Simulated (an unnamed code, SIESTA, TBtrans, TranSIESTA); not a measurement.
# Transport through 2 Zr atoms in a Sn chain, part 2 of 4

A study of how the conductance of 2 Zr atoms in a Sn chain changes with the level of theory. The current runs along the third cell vector; the first and last atoms are layers of the leads.

SIESTA 5.4.2, TranSIESTA 5.4.2, TBtrans 5.4.2 and the unnamed code; PBE, numerical atomic orbitals (DZP), PseudoDojo norm-conserving files converted to PSML; other levels are named step by step (the session's first sound run).

So far. Step 2 (One principal layer of the lead): SIESTA lists orbital radii in bohr. The longest on the lead's atoms, 7.45 bohr, is 3.94 Å, so two such orbitals overlap up to 7.88 Å; the nearest atoms of layers two apart are 11.00 Å apart. The projectors of the pseudopotentials let the Hamiltonian reach a little farther than the overlap. Step 3 (The junction at zero bias, case PBE, DZP): The open region is not held to a fixed charge; it ends 0.021 electron under neutrality, which is small.

### 4. T(E) at 0 V, case PBE, DZP

This step: PBE, numerical atomic orbitals (DZP), PseudoDojo norm-conserving files converted to PSML; open system by non-equilibrium Green functions (TBtrans 5.4.2).

With the Hamiltonian fixed, the transmission follows on an energy grid along the real axis; no further self-consistency is needed.

File TBT.fdf:

```
TS.Voltage 0 eV
%block TBT.k
  1 0 0 0.0
  0 1 0 0.0
  0 0 1 0.0
%endblock TBT.k
%block TBT.Contour.line
  from -2.0125 eV to 2.0125 eV
  delta 0.025 eV
  method mid-rule
%endblock TBT.Contour.line
TBT.T.Bulk true
TBT.DOS.Gf true
TBT.T.Eig 3
TBT.Elecs.Eta 0.0001 eV
TBT.DOS.A true
TBT.Current.Orb true
%include DEV.fdf
```

Started as:

```
> OMP_NUM_THREADS=1 mpirun -n 2 tbtrans TBT.fdf > dzp.tbt0.out
```

Numbers of over 12 decimals in the logs are rounded to 6 here.

What it wrote:

```text
[set-up: chosen lines alone; mixer, timer, moment and ruler lines and repeats of a warning are left out throughout]
                           *  WELCOME TO TBtrans  *
reinit: Reading from file TBT.fdf
reinit: System Label: DEV
tbt: Number of transport k-points = 1
tbt: Electronic temperature (reference)             =  300.0000 K
tbt: No applied bias
tbt:           >> Electrodes <<
tbt: >> Left
tbt:   Chemical shift                               =    0.000000 eV
tbt:   Electronic temperature                       =  300.000000 K
tbt:   Electrode self-energy imaginary Eta          =  0.1000E-03 eV
tbt: >> Right
tbt:   Chemical shift                               =    0.000000 eV
tbt:   Electronic temperature                       =  300.000000 K
tbt:   Electrode self-energy imaginary Eta          =  0.1000E-03 eV
ts:              >> TBtrans contour <<
 Left principal cell is perfect!
 Right principal cell is perfect!
Region (6): [A]-device
  [ 4 -- 9 ]
  [ 1 -- 3 ]
  [ 4 -- 6 ]
  [ 10 -- 12 ]
  [ 7 -- 9 ]
Region (3): [TRI] device region
tbt: Estimated file size of DEV.TBT.nc: 5.299 MB
[...]
Currents (ensure entire Fermi function window):
Left -> Right, V [V] / I [A]:  0.00000     V /  0.00000     A
Left -> Right, V [V] / P [W]:  0.00000     V /  0.00000     W
```

Numbers from this step:

```
transmission at the Fermi level : 2.691
open channels of the lead       : 2.999
conductance                     : 2.689 G₀
thermopower                     : -1.216 μV/K
```

One spin. The transmission by energy, zero at the Fermi level:

| energy (eV) | transmission |
| --- | --- |
| -2.000 | 0.346 |
| -1.800 | 0.371 |
| -1.600 | 0.410 |
| -1.400 | 0.462 |
| -1.200 | 0.533 |
| -1.000 | 0.640 |
| -0.800 | 1.40 |
| -0.675 | 2.89 |
| -0.600 | 2.20 |
| -0.400 | 2.34 |
| -0.200 | 2.57 |
| 0.000 | 2.69 |
| 0.200 | 2.74 |
| 0.400 | 2.68 |
| 0.600 | 2.48 |
| 0.800 | 2.18 |
| 1.000 | 1.87 |
| 1.200 | 0.641 |
| 1.350 | 1.20 |
| 1.400 | 1.18 |
| 1.600 | 1.04 |
| 1.800 | 0.900 |
| 2.000 | 0.775 |

Mulliken DOS an atom, one spin over height of the atomic layer and energy from the Fermi level.

Ten even steps from '0' (0.07 states/eV) to '9' (2.37 states/eV), each cell a mean:
```
101101
201102
201102
202202
209902
113311
112211
112211
122221
122221
122221
122221
222222
224422
448844
321123
000000
000000
000000
000000
000000
000000
```
Columns: height of the atomic layer (Å) from 9.62 to 23.0; rows upwards: energy from the Fermi level (eV) from -2 to 2.

One spin. Table of open channels of the lead by energy, zero at the Fermi level:

energy (eV), open channels of the lead and a bar from the least value:
```
   -2.000       1.00 
   -1.900       1.00 
   -1.800       1.00 
   -1.700       1.00 
   -1.600       1.00 
   -1.500       1.00 
   -1.400       1.00 
   -1.300       1.00 
   -1.200       1.00 
   -1.100       1.00 
   -1.000       1.00 
   -0.900       1.00 
   -0.800       2.99 ##############################
   -0.700       3.00 ##############################
   -0.600       3.00 ##############################
   -0.500       3.00 ##############################
   -0.400       3.00 ##############################
   -0.300       3.00 ##############################
   -0.200       3.00 ##############################
   -0.100       3.00 ##############################
    0.000       3.00 ##############################
    0.100       3.00 ##############################
    0.200       3.00 ##############################
    0.300       3.00 ##############################
    0.400       3.00 ##############################
    0.500       3.00 ##############################
    0.600       3.00 ##############################
    0.700       3.00 ##############################
    0.800       3.00 ##############################
    0.900       3.00 ##############################
    1.000       3.00 ##############################
    1.100       3.00 ##############################
    1.200       3.00 ##############################
    1.300       3.00 ##############################
    1.400       3.00 ##############################
    1.500       3.00 ##############################
    1.600       3.00 ##############################
    1.700       3.00 ##############################
    1.800       3.00 ##############################
    1.900       3.00 ##############################
    2.000       3.00 ##############################
```

The density of states, device has structure finer than the step of the table below, so its rows give means over 0.1 eV, whole bins alone (the curve runs from -2 to 2 eV). Peaks (eV: height): -0.62: 9.52, 1.18: 10.0.

One spin; device region. Table of density of states, device by energy, zero at the Fermi level; means over each step:

| energy (eV) | density of states, device (states/eV) |
| --- | --- |
| -1.9 | 0.527 |
| -1.8 | 0.524 |
| -1.7 | 0.522 |
| -1.6 | 0.522 |
| -1.5 | 0.525 |
| -1.4 | 0.531 |
| -1.3 | 0.614 |
| -1.2 | 0.628 |
| -1.1 | 0.586 |
| -1.0 | 0.639 |
| -0.9 | 0.755 |
| -0.8 | 5.68 |
| -0.7 | 8.26 |
| -0.6 | 8.70 |
| -0.5 | 5.54 |
| -0.4 | 4.22 |
| -0.3 | 3.72 |
| -0.2 | 3.46 |
| -0.1 | 3.29 |
| 0.0 | 3.18 |
| 0.1 | 3.09 |
| 0.2 | 3.11 |
| 0.3 | 2.93 |
| 0.4 | 2.88 |
| 0.5 | 2.83 |
| 0.6 | 2.81 |
| 0.7 | 2.80 |
| 0.8 | 2.82 |
| 0.9 | 2.87 |
| 1.0 | 3.10 |
| 1.1 | 4.53 |
| 1.2 | 8.00 |
| 1.3 | 3.60 |
| 1.4 | 2.78 |
| 1.5 | 2.54 |
| 1.6 | 2.39 |
| 1.7 | 2.26 |
| 1.8 | 2.14 |
| 1.9 | 2.02 |

Table of eigenchannel transmission by energy, zero at the Fermi level:

| energy (eV) | channel 1 | channel 2 | channel 3 |
| --- | --- | --- | --- |
| -2.000 | 0.346 | 6.5e-12 | 2.5e-13 |
| -1.900 | 0.357 | 6.5e-12 | 2.2e-13 |
| -1.800 | 0.371 | 6.4e-12 | 1.8e-13 |
| -1.700 | 0.389 | 6.3e-12 | 1.4e-13 |
| -1.600 | 0.410 | 6.2e-12 | 9.4e-14 |
| -1.500 | 0.434 | 6.1e-12 | 7.1e-13 |
| -1.400 | 0.462 | 7.0e-12 | 7.0e-12 |
| -1.300 | 0.494 | 2.3e-10 | 2.3e-10 |
| -1.200 | 0.533 | 6.3e-10 | 6.3e-10 |
| -1.100 | 0.580 | 3.5e-10 | 3.5e-10 |
| -1.000 | 0.640 | 8.8e-10 | 8.8e-10 |
| -0.900 | 0.721 | 7.8e-9 | 7.8e-9 |
| -0.800 | 0.843 | 0.281 | 0.281 |
| -0.700 | 0.997 | 0.929 | 0.929 |
| -0.600 | 0.982 | 0.982 | 0.236 |
| -0.500 | 0.995 | 0.995 | 0.121 |
| -0.400 | 0.998 | 0.998 | 0.344 |
| -0.300 | 0.999 | 0.999 | 0.477 |
| -0.200 | 0.998 | 0.998 | 0.570 |
| -0.100 | 0.997 | 0.997 | 0.644 |
| 0.000 | 0.992 | 0.992 | 0.707 |
| 0.100 | 0.982 | 0.982 | 0.763 |
| 0.200 | 0.963 | 0.963 | 0.813 |
| 0.300 | 0.934 | 0.934 | 0.857 |
| 0.400 | 0.895 | 0.890 | 0.890 |
| 0.500 | 0.927 | 0.832 | 0.832 |
| 0.600 | 0.953 | 0.761 | 0.761 |
| 0.700 | 0.972 | 0.681 | 0.681 |
| 0.800 | 0.984 | 0.598 | 0.598 |
| 0.900 | 0.990 | 0.516 | 0.516 |
| 1.000 | 0.987 | 0.439 | 0.439 |
| 1.100 | 0.922 | 0.371 | 0.371 |
| 1.200 | 0.311 | 0.311 | 0.0179 |
| 1.300 | 0.659 | 0.261 | 0.261 |
| 1.400 | 0.747 | 0.219 | 0.219 |
| 1.500 | 0.752 | 0.184 | 0.184 |
| 1.600 | 0.735 | 0.155 | 0.155 |
| 1.700 | 0.708 | 0.131 | 0.131 |
| 1.800 | 0.678 | 0.111 | 0.111 |
| 1.900 | 0.646 | 0.0944 | 0.0944 |
| 2.000 | 0.613 | 0.0808 | 0.0808 |

The conductance is 2.69 G0. The largest eigenchannels at the Fermi level pass 0.99, 0.99 and 0.71. By hand: With G0 = 2e²/h = 77.48 µS, G = 2.69 × 77.48 µS = 208 µS, a resistance of 4.80 kΩ. Mott's formula S = −(π²k²T/3e) d ln T/dE has the factor 7.33 µV/K × eV at 300 K; T(−0.05 eV) = 2.666 and T(+0.05 eV) = 2.711 give a slope of 0.167 per eV and S ≈ -1.23 µV/K, against -1.22 from the full integral. The shot noise follows from the channels: F = ΣT(1 − T)/ΣT = 0.223 / 2.69 = 0.083.

### 5. The same cell by plane waves

This step: PBE, plane waves with PAW; transmission by layers (unnamed code).

Plane waves have no basis tied to the atoms, so this run checks the orbital bases from outside. It uses PAW potentials and a periodic cell whose end atoms stand for the leads. Level: PBE, plane waves with PAW; transmission by layers.

File input.yaml:

```yaml
crystal:
  lattice:
    - [9.0, 0.0, 0.0]
    - [0.0, 9.0, 0.0]
    - [0.0, 0.0, 32.5866]
  atoms:
    - { symbol: Sn, position: [0.5, 0.5, 0.0421952582] }
    - { symbol: Sn, position: [0.5, 0.5, 0.1265857745] }
    - { symbol: Sn, position: [0.5, 0.5, 0.2109762909] }
    - { symbol: Sn, position: [0.5, 0.5, 0.2953668072] }
    - { symbol: Sn, position: [0.5, 0.5, 0.3797573236] }
    - { symbol: Zr, position: [0.5, 0.5, 0.4601063014] }
    - { symbol: Zr, position: [0.5, 0.5, 0.5398936986] }
    - { symbol: Sn, position: [0.5, 0.5, 0.6202426764] }
    - { symbol: Sn, position: [0.5, 0.5, 0.7046331928] }
    - { symbol: Sn, position: [0.5, 0.5, 0.7890237091] }
    - { symbol: Sn, position: [0.5, 0.5, 0.8734142255] }
    - { symbol: Sn, position: [0.5, 0.5, 0.9578047418] }
kpoints:
  mp_grid: { grid: [1, 1, 3] }
hamiltonian:
  xc: pbe
scf:
  occupations: { method: fermi_dirac, width: 0.05 }
output:
  transmission:
    leads: [[0, 1]]
    e_range: [-2.0, 2.0]
    de: 0.05
    kmesh: [1, 1]
    reduced_basis: true
  write_potential: true
  write_density: true
  volumetric_format: npy
```

Started as:

```
> dft run input.yaml --threads 2 --pin off --max-ram 4096MiB --backend cpu --events-out ev --progress --plain --runs-dir out
```

What it wrote:

```text
Engine: dft, aarch64-unknown-linux-gnu
Pseudopotentials: kind: paw
Pseudopotential: Sn, paw, valence charge 14, recommended cutoff 420 eV (normal), Sn.paw
Pseudopotential: Zr, paw, valence charge 12, recommended cutoff 420 eV (normal), Zr.paw
Functional definition: PBE
  parameter kappa = 0.804
  parameter beta = 0.066725
  exchange = pbe_x(kappa = kappa, mu = beta*pi^2/3)
  correlation = pbe_c(beta = beta)
Crystal: 12 atoms, lattice volume = 2639.515 Å³
Basis set: ecut = 420 eV, 51545 PW (Γ)
Bands: 99, of which v1, the nominal top of the filled ones, is band 82 counted from 1 (81 counted from 0)
Symmetry: 16 space group operations
Space group: P4/mmm (ITA 123), of the structure as read, at distance tolerance 1.4e-4 Å
k-points: 2 of 3
Non-local potential: Sn, projectors of the file, l = 0: 2, l = 1: 2, l = 2: 2, l = 3: 2
Non-local potential: Zr, projectors of the file, l = 0: 3, l = 1: 2, l = 2: 2, l = 3: 2
PAW form: soft (Blöchl's): semilocal exchange-correlation on the pseudo side does not see the compensation charge
PAW one-centre angular grid: Sn, 590 points (default); XC on 64 Gauss nodes
PAW one-centre angular grid: Zr, 590 points (default); XC on 64 Gauss nodes
Initial density: superposition of atomic densities (neutral atoms: chi_scale 0, normalization atom), corrected by the library's trained network
Initial wavefunctions: pseudopotential atomic-orbital guess
Functional: x = pbe(κ = 0.804, μ = 0.219515), c = pbe(β = 0.066725)
SCF iter   1: F=—  HF=-68589.530728 eV  |F-HF|=—  |Δ(HF+E_count)|=         —  Δρ=5.68e-3  dr2=1.05e1  ethr=1.77e-3  ⟨swp⟩=9.0  Hψ=820  notcnv=0
preconditioner: auto → LDOS  [insulator: Δε(μ)=0.244 eV  Ē_g=4.390 eV  σ=0.050 eV  W_gap=0.84  n_scr=244 (ndim 8)  ℏωp=5.0 eV  f_vac=0.706  D(μ)=9.15/eV (n_scr^D=20)  ε∞_Penn≈2.3  β→1.0]
SCF iter   2: F=—  HF=-68589.156075 eV  |F-HF|=—  |Δ(HF+E_count)|=   3.75e-1  Δρ=1.63e-3  dr2=1.68e-1  ethr=1.77e-3  ⟨swp⟩=3.0  Hψ=298  notcnv=0  defer=4
SCF iter   3: F=—  HF=-68589.156970 eV  |F-HF|=—  |Δ(HF+E_count)|=   8.95e-4  Δρ=9.14e-4  dr2=1.79e-1  ethr=1.03e-4  ⟨swp⟩=3.0  Hψ=388  notcnv=0  defer=4
SCF iter   4: F=—  HF=-68589.148389 eV  |F-HF|=—  |Δ(HF+E_count)|=   8.58e-3  Δρ=3.70e-4  dr2=9.23e-3  ethr=1.03e-4  ⟨swp⟩=2.0  Hψ=253  notcnv=0  defer=4
SCF iter   5: F=—  HF=-68589.146991 eV  |F-HF|=—  |Δ(HF+E_count)|=   1.40e-3  Δρ=1.09e-4  dr2=2.49e-3  ethr=5.63e-6  ⟨swp⟩=2.0  Hψ=348  notcnv=0  defer=4
SCF iter   6: F=—  HF=-68589.146966 eV  |F-HF|=—  |Δ(HF+E_count)|=   2.54e-5  Δρ=3.42e-5  dr2=8.49e-5  ethr=1.52e-6  ⟨swp⟩=2.0  Hψ=201  notcnv=0  defer=4
SCF iter   7: F=—  HF=-68589.147028 eV  |F-HF|=—  |Δ(HF+E_count)|=   6.17e-5  Δρ=1.14e-5  dr2=8.60e-6  ethr=5.18e-8  ⟨swp⟩=2.0  Hψ=356  notcnv=0  defer=4
SCF iter   8: F=—  HF=-68589.147033 eV  |F-HF|=—  |Δ(HF+E_count)|=   5.18e-6  Δρ=4.66e-6  dr2=4.35e-6  ethr=5.24e-9  ⟨swp⟩=2.0  Hψ=230  notcnv=0  defer=4
SCF iter   9: F=—  HF=-68589.147033 eV  |F-HF|=—  |Δ(HF+E_count)|=   5.53e-8  Δρ=1.70e-6  dr2=6.08e-7  ethr=2.65e-9  ⟨swp⟩=1.0  Hψ=194  notcnv=0  defer=4
SCF iter  10: F=-68589.147033 eV  HF=-68589.147033 eV  |F-HF|=2.43e-9  |Δ(HF+E_count)|=   8.48e-9  Δρ=3.84e-7  dr2=6.91e-9  ethr=6.10e-11  ⟨swp⟩=14.5  Hψ=553  notcnv=0
SCF 1 converged in 10 iterations: F = -68589.147033 eV  dr2 = 6.91e-9
[...]
transmission: 5 of 44 steps passed
transmission: 9 of 44 steps passed
```

The job ended after 9.8 min (2 threads; peak memory 3.2 GiB).

The run was cut off at its time limit.

The time given ran out before the run ended, so this step gives no result.

### 6. Self-consistent junction, 0 V, case two zetas on s and p semicore shells

This step: PBE, numerical atomic orbitals (DZP), PseudoDojo norm-conserving files converted to PSML; open system by non-equilibrium Green functions (TranSIESTA 5.4.2).

Changed here: two zetas on s and p semicore shells. A second zeta on the semicore shells lowers the energy and can shift d bands. The electrode was run again at this level first.

File DEV.fdf:

```
SystemLabel DEV
NumberOfAtoms 12
NumberOfSpecies 2
%block ChemicalSpeciesLabel
  1 50 Sn
  2 40 Zr
%endblock ChemicalSpeciesLabel
LatticeConstant 1.0 Ang
%block LatticeVectors
  9.000000 0.000000 0.000000
  0.000000 9.000000 0.000000
  0.000000 0.000000 32.586600
%endblock LatticeVectors
AtomicCoordinatesFormat Ang
%block AtomicCoordinatesAndAtomicSpecies
  4.500000 4.500000 1.375000 1
  4.500000 4.500000 4.125000 1
  4.500000 4.500000 6.875000 1
  4.500000 4.500000 9.625000 1
  4.500000 4.500000 12.375000 1
  4.500000 4.500000 14.993300 2
  4.500000 4.500000 17.593300 2
  4.500000 4.500000 20.211600 1
  4.500000 4.500000 22.961600 1
  4.500000 4.500000 25.711600 1
  4.500000 4.500000 28.461600 1
  4.500000 4.500000 31.211600 1
%endblock AtomicCoordinatesAndAtomicSpecies
XC.Functional GGA
XC.Authors PBE
PAO.BasisSize DZP
PAO.EnergyShift 0.01 Ry
PAO.SplitNorm 0.15
Mesh.Cutoff 300 Ry
ElectronicTemperature 300 K
Spin non-polarized
MaxSCFIterations 200
SCF.MustConverge true
SCF.DM.Tolerance 0.002
SCF.H.Tolerance 0.03 eV
TS.SCF.DM.Tolerance 0.0001
TS.SCF.H.Tolerance 2.205e-04 Ry
SCF.Mixer.Method Pulay
SCF.Mixer.Weight 0.1
SCF.Mixer.History 10
WriteMullikenPop 1
%block PAO.Basis
Zr 4
  n=4 0 2
    0.0 0.0
  n=5 0 2 P 1
    0.0 0.0
  n=4 1 2
    0.0 0.0
  n=4 2 2
    0.0 0.0
%endblock PAO.Basis
%block kgrid.MonkhorstPack
  1 0 0 0.0
  0 1 0 0.0
  0 0 5 0.0
%endblock kgrid.MonkhorstPack
%block TS.Elecs
  Left
  Right
%endblock TS.Elecs
%block TS.Elec.Left
  HS ELEC.TSHS
  DM-init bulk
  chemical-potential Left
  semi-inf-direction -A3
  electrode-position 1
  bulk true
  Eta 0.0001 eV
  Out-of-core true
  tbt.Out-of-core false
%endblock TS.Elec.Left
%block TS.Elec.Right
  HS ELEC.TSHS
  DM-init bulk
  chemical-potential Right
  semi-inf-direction +A3
  electrode-position end -1
  bulk true
  Eta 0.0001 eV
  Out-of-core true
  tbt.Out-of-core false
%endblock TS.Elec.Right
%block TS.ChemPots
  Left
  Right
%endblock TS.ChemPots
%block TS.ChemPot.Left
  mu V/2
  contour.eq
    begin
      C-Left
      T-Left
    end
%endblock TS.ChemPot.Left
%block TS.Contour.C-Left
  part circle
  from -70.0 eV + V/2 to -10 kT + V/2
  points 40
  method g-legendre
%endblock TS.Contour.C-Left
%block TS.Contour.T-Left
  part tail
  from prev to inf
  points 10
  method g-fermi
%endblock TS.Contour.T-Left
%block TS.ChemPot.Right
  mu -V/2
  contour.eq
    begin
      C-Right
      T-Right
    end
%endblock TS.ChemPot.Right
%block TS.Contour.C-Right
  part circle
  from -70.0 eV - V/2 to -10 kT - V/2
  points 40
  method g-legendre
%endblock TS.Contour.C-Right
%block TS.Contour.T-Right
  part tail
  from prev to inf
  points 10
  method g-fermi
%endblock TS.Contour.T-Right
TS.Elecs.Neglect.Principal true
TS.Contours.Eq.Pole 2.5 eV
%block TS.Contours.nEq
  neq
%endblock TS.Contours.nEq
%block TS.Contour.nEq.neq
  part line
  from -|V|/2 - 5 kT to |V|/2 + 5 kT
  delta 0.02 eV
  method mid-rule
%endblock TS.Contour.nEq.neq
SaveElectrostaticPotential true
DM.UseSaveDM true
SolutionMethod transiesta
TS.Voltage 0 eV
TS.SCF.dQ.Converge false
TS.Contours.nEq.Eta 0.005 eV
```

Started as:

```
> OMP_NUM_THREADS=1 mpirun -n 2 siesta DEV.fdf > semicore.scf0.out
```

What it wrote:

```text
[...]
initatomlists: Number of atoms, orbitals, and projectors:     12   226   216
siesta: k-grid: Number of k-points = 3
ts: Voltage                                         =    0.0000 Volts
Attempting to read DM, EDM from TSDE file... Failed...
Attempting to read DM from file... Failed...
InitMesh: MESH = 96 x 96 x 360 = 3317760
[...]
iscf     Eharris(eV)        E_KS(eV)     FreeEng(eV)     dDmax    Ef(eV) dHmax(eV)
[...]
ts-scf:   10   -28187.663509   -28187.723391   -28187.723391  0.001913 -4.118685  0.003536
[...]
ts-q:    78.939    40.954     1.043    40.954     1.043 -0.198E-01
ts-scf:   13   -28187.717607   -28187.717112   -28187.717112  0.000025 -4.118685  0.000085
[...]
SCF Convergence by DM+H criterion
max |DM_out - DM_in|         :     0.0000253233
max |H_out - H_in|      (eV) :     0.0000846096
     Q(TS) - Q(dev)          :    -0.0198283275
SCF cycle converged after 13 iterations
Total charge                  [Q]  :    163.98017
Excess charge                [dQ]  : -1.98283E-02
siesta:         Total =  -24164.034558
siesta:         Fermi =      -4.118685
dhscf: Vacuum level (max, mean) =    0.009577   -0.180691 eV
Job completed
```

The open region is not held to a fixed charge; it ends 0.020 electron under neutrality, which is small. The largest force on an atom between the electrode layers and over 3 Å from them is 2.9 eV/Å, so this geometry lies well off its minimum at this level.

### 7. Transmission at zero bias, case two zetas on s and p semicore shells

This step: PBE, numerical atomic orbitals (DZP), PseudoDojo norm-conserving files converted to PSML; open system by non-equilibrium Green functions (TBtrans 5.4.2).

TBT.fdf is that of step 4.

Started as:

```
> OMP_NUM_THREADS=1 mpirun -n 2 tbtrans TBT.fdf > semicore.tbt0.out
```

What it wrote:

```text
[set-up: chosen lines alone; mixer, timer, moment and ruler lines and repeats of a warning are left out throughout]
                           *  WELCOME TO TBtrans  *
reinit: Reading from file TBT.fdf
reinit: System Label: DEV
tbt: Number of transport k-points = 1
tbt: Electronic temperature (reference)             =  300.0000 K
tbt: No applied bias
tbt:           >> Electrodes <<
tbt: >> Left
tbt:   Chemical shift                               =    0.000000 eV
tbt:   Electronic temperature                       =  300.000000 K
[...]
tbt:   Chemical shift                               =    0.000000 eV
tbt:   Electronic temperature                       =  300.000000 K
tbt:   Electrode self-energy imaginary Eta          =  0.1000E-03 eV
ts:              >> TBtrans contour <<
 Left principal cell is perfect!
 Right principal cell is perfect!
Region (6): [A]-device
  [ 4 -- 9 ]
  [ 1 -- 3 ]
  [ 4 -- 6 ]
  [ 10 -- 12 ]
  [ 7 -- 9 ]
Region (3): [TRI] device region
tbt: Estimated file size of DEV.TBT.nc: 6.087 MB
[...]
Currents (ensure entire Fermi function window):
Left -> Right, V [V] / I [A]:  0.00000     V /  0.00000     A
Left -> Right, V [V] / P [W]:  0.00000     V /  0.00000     W
```

One spin. The transmission by energy, zero at the Fermi level:

| energy (eV) | transmission |
| --- | --- |
| -2.000 | 0.348 |
| -1.800 | 0.375 |
| -1.600 | 0.415 |
| -1.400 | 0.470 |
| -1.200 | 0.547 |
| -1.000 | 0.665 |
| -0.800 | 1.46 |
| -0.700 | 2.85 |
| -0.600 | 2.09 |
| -0.400 | 2.32 |
| -0.200 | 2.55 |
| 0.000 | 2.68 |
| 0.200 | 2.73 |
| 0.400 | 2.66 |
| 0.600 | 2.46 |
| 0.800 | 2.16 |
| 1.000 | 1.84 |
| 1.200 | 0.603 |
| 1.350 | 1.16 |
| 1.400 | 1.15 |
| 1.600 | 1.02 |
| 1.800 | 0.875 |
| 2.000 | 0.753 |

The conductance is 2.68 G0, within 0.5 % of that of the case PBE, DZP. The largest eigenchannels at the Fermi level pass 0.99, 0.99 and 0.70.

(Continued in part 3 of 4.)

[Logs are printed without paths, hosts, clocks, repeated set-up lines and the standing remarks that a program may print on its own settings, such as how far it seeks lower states.]

[Hosts, paths, dates, database ids (printed as entryN), source tags and the programs' standing remarks are cut or masked in the printed files.]

[The hand estimate by Mott's formula is printed only where it lies within 25 % of the full integral.]
